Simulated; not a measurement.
## AgF (model cell, started as NiAs type), mode at q = (0.333, 0.333, 0) of 35.7i cm⁻¹, pattern of space group no. 150: energy from the parent against largest atomic shift, fitted and tested on a withheld row

System: AgF (model cell, started as NiAs type), mode at q = (0.333, 0.333, 0) of 35.7i cm⁻¹, pattern of space group no. 150, 6 Ag and 6 F in the cell. Cell as run: a = 5.262, b = 5.262, c = 6.862 Å, angles 90.0, 90.0, 60.0°, 12 atoms. From the study “AgF (model cell, started as NiAs type): a soft mode frozen in”.

Method: DFT PBEsol, scalar-relativistic, plane waves, PAW. Settings shared by all rows: cutoff 420 eV, Methfessel-Paxton occupations, smearing width 0.2 eV. How so shallow a well moves with the k mesh was not tested. Of the 4 patterns followed to their end from this parent, this one ends 5.43 meV/atom above the lowest, Cmcm. Another end point lies within 1 meV/atom; how such a difference moves with mesh and cutoff was not tested. Each path keeps the symmetry of its pattern, so a lower phase may lie along a pattern not tried. The starting cell was built on a prototype and not taken from a measurement, so the phase need not exist.

Results; the value marked ? is withheld:

| largest atomic shift (Å) | energy from the parent (meV/atom) |
| --- | --- |
| 0 | 0.000 |
| 0.04 | -0.055 |
| 0.08 | -0.212 |
| 0.14 | ? |
| 0.22 | -0.922 |
| 0.32 | -0.092 |
| 0.45 | 6.414 |

Choose a law, fit it, and give the withheld energy from the parent (largest atomic shift = 0.14 Å).

**Law.** Measured from the parent, where it is zero, the energy is expanded in even powers of the amplitude, as for a mode whose two signs are alike. In symbols, E = c2 u² + c4 u⁴ + c6 u⁶, with energy from the parent in meV/atom.

**Fit.** Least squares on 5 rows gives c2 = -35.6267, c4 = 346.053 and c6 = -67.6674.

| largest atomic shift (Å) | computed | fit | computed − fit |
| --- | --- | --- | --- |
| 0.04 | -0.055 | -0.0561 | 0.0011 |
| 0.08 | -0.212 | -0.2139 | 0.0019 |
| 0.22 | -0.922 | -0.9214 | -0.0006 |
| 0.32 | -0.092 | -0.0922 | 0.0002 |
| 0.45 | 6.414 | 6.4140 | 0.0000 |

The quadratic term is negative, so the parent is unstable along this mode; the fit's minimum lies at u = 0.229 Å, 0.926 meV/atom down.

**Prediction.** At largest atomic shift = 0.14 Å the law predicts -0.5659 meV/atom. The computed value is -0.562 meV/atom, 0.0039 above the prediction. The row lies between fitted rows, so this is an interpolation. The miss is 3.8 times the rms residual of the fit, 0.0010.

Measured cost of this study's runs, whether or not they are used above (PBEsol, AgF, cutoff 420 eV), all on 4 threads of Intel Xeon 6975P-C (Granite Rapids), shared host:

| run | atoms | k-mesh | q-mesh | runs | wall time |
| --- | --- | --- | --- | --- | --- |
| SCF | 4 | 6×6×4 | – | 1 | 0.51 s |
| cell relaxation | 4 | 6×6×4 | – | 1 | 7.7 s |
| cell relaxation | 4 | 15×15×6 | – | 2 | 4.6 to 5.6 s each |
| DFPT phonons | 4 | 15×15×6 | – | 1 | 50 s |
| DFPT phonons | 4 | 15×15×6 | 3×3×2 | 1 | 9.5 min |
| SCF | 12 | 9×9×6 | – | 7 | 7.5 to 14 s each |

[Hosts, paths, dates, database ids (printed as entryN), source tags and the programs' standing remarks are cut or masked in the printed files.]
